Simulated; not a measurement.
Entries from a set of simulations; values are calculated unless marked as measured.

```json
{"subject": "Simulated STM of W(110)-(2x1)-Mn, hollow site", "lattice_ang": [[5.4733, 0.0, 0.0], [0.9122, 2.5801, 0.0], [0.0, 0.0, 26.3705]], "atoms": [["W", 0.0, 0.0, 0.3223], ["W", 0.5, 0.0, 0.3223], ["W", 0.25, 0.5, 0.4071], ["W", 0.75, 0.5, 0.4071], ["W", 1.0, 0.0, 0.4924], ["W", 0.5, 1.0, 0.4934], ["W", 0.2454, 0.5183, 0.5782], ["W", 0.7545, 0.4817, 0.5782], ["Mn", 0.5, 0.9999, 0.6507]], "method": "plane-wave DFT, PBE, built-in PAW; Tersoff-Hamann images (and 3 further levels or steps)", "program": "unnamed code", "settings_of_one_run": "cutoff 420 eV, 12×24×1 k-mesh, Fermi-Dirac occupations, smearing width 0.05 eV, collinear spin, surface W(110)-(2x1)-Mn, hollow site, biases (-0.05, -0.4, -1.2, 0.05, 0.4, 1.2) V, heights (3.5) Å, PAW set soft 2, starting moments 0 0 0 0 0 0 0 0 3.5 μB", "cost": "6 runs, 62 min in all on 4 threads of Arm Neoverse V1, shared host (the runs of this entry)", "notes": "The run is spin-polarised, with a total moment of 2.84 μB a cell (absolute 4.07). The program’s warnings: xc potential rough in thin density. Windows of 0.1 eV or less hold few states of the mesh, so their images are sensitive to sampling. The in-plane cell was held at the value typed in, not relaxed. Spin-orbit coupling is left out, which matters for the bands of elements this heavy.", "results": {"work_function": "3.51 eV", "filled_states_sample_bias_minus_0p05_v_setpoint_the_mean_density_at_3p5_a": "corrugation 0.68 Å, highest over Mn", "filled_states_sample_bias_minus_0p4_v_setpoint_the_mean_density_at_3p5_a": "corrugation 0.84 Å, highest over Mn", "filled_states_sample_bias_minus_1p2_v_setpoint_the_mean_density_at_3p5_a": "corrugation 0.75 Å, highest over Mn", "empty_states_sample_bias_plus_0p05_v_setpoint_the_mean_density_at_3p5_a": "corrugation 0.45 Å, highest over Mn", "empty_states_sample_bias_plus_0p4_v_setpoint_the_mean_density_at_3p5_a": "corrugation 0.71 Å, highest over Mn", "empty_states_sample_bias_plus_1p2_v_setpoint_the_mean_density_at_3p5_a": "corrugation 0.71 Å, highest 1.4 Å off the nearest upper atom (Mn)"}}
```

[Logs are printed without paths, hosts, clocks, repeated set-up lines and the standing remarks that a program may print on its own settings, such as how far it seeks lower states.]

[Hosts, paths, dates, database ids (printed as entryN), source tags and the programs' standing remarks are cut or masked in the printed files.]
